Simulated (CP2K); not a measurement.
Methanol dimer has these distinct O atoms: O2 (bonded to C and H, takes 1 H bond) and O4 (bonded to C and H, gives 1 H bond).

```xyz
12

C     0.8875   -0.7216   -1.7185
O     1.1297    0.1165   -0.5703
C    -1.3881    0.6729    1.5674
O    -0.3037   -0.2393    1.7531
H     1.5465   -1.6027   -1.7249
H     1.0121   -0.1595   -2.6563
H    -0.1508   -1.0606   -1.6425
H     2.0583    0.3991   -0.5783
H    -1.9921    0.4276    0.6749
H    -1.0428    1.7175    1.4758
H    -2.0370    0.6005    2.4497
H     0.2804   -0.1503    0.9698
```

Their partial O K spectra (CP2K XAS_TDP, all-electron GAPW, PBEh(45%), aug-cc-pVDZ, TDA, GW2X-corrected core level, no relativity) are given in random order, each times the number of alike atoms.

Gaussian full width 0.5 eV, oscillator strength per eV, alike atoms added, rows of zeros left out:

```csv
E (eV),curve 1,curve 2
535.25,0.001,0.001
535.50,0.009,0.003
535.75,0.026,0.005
536.00,0.020,0.009
536.25,0.004,0.022
536.50,0.000,0.019
536.75,0.001,0.008
537.00,0.012,0.010
537.25,0.042,0.016
537.50,0.037,0.011
537.75,0.012,0.014
538.00,0.016,0.023
538.25,0.020,0.023
538.50,0.018,0.021
538.75,0.019,0.025
539.00,0.016,0.033
539.25,0.009,0.023
539.50,0.007,0.008
539.75,0.018,0.007
540.00,0.029,0.015
540.25,0.020,0.025
540.50,0.009,0.026
540.75,0.008,0.022
541.00,0.010,0.016
```

**Question.** Which curve belongs to which atom?

Curve 1: O2 (bonded to C and H, takes 1 H bond), leading line at 535.83 eV (f = 0.015 an atom), ionisation energy 539.31 eV, term value 3.48 eV. Curve 2: O4 (bonded to C and H, gives 1 H bond), leading line at 536.31 eV (f = 0.012 an atom), ionisation energy 537.51 eV, term value 1.20 eV. The leading line of an atom is its first one with 35 % of the strongest within 2.5 eV of its lowest line over the strength cut. A line lies at the core ionisation energy, which rises as an atom loses charge to its neighbours or to a π system, less the term value, which is large for a low π* or σ* orbital with weight on that atom.

Cost of the run (CP2K, core-level spectrum, PBEh(45%), all-electron, C2H8O2, 12 atoms, basis aug-cc-pVDZ): 35 s of wall time on 2 threads of Arm Neoverse N1, shared host.

[Banner, clock and machine lines of the logs are left out without a mark of their own.]

[Logs are printed without paths, hosts, clocks, repeated set-up lines and the standing remarks that a program may print on its own settings, such as how far it seeks lower states.]

[Hosts, paths, dates, database ids (printed as entryN), source tags and the programs' standing remarks are cut or masked in the printed files.]
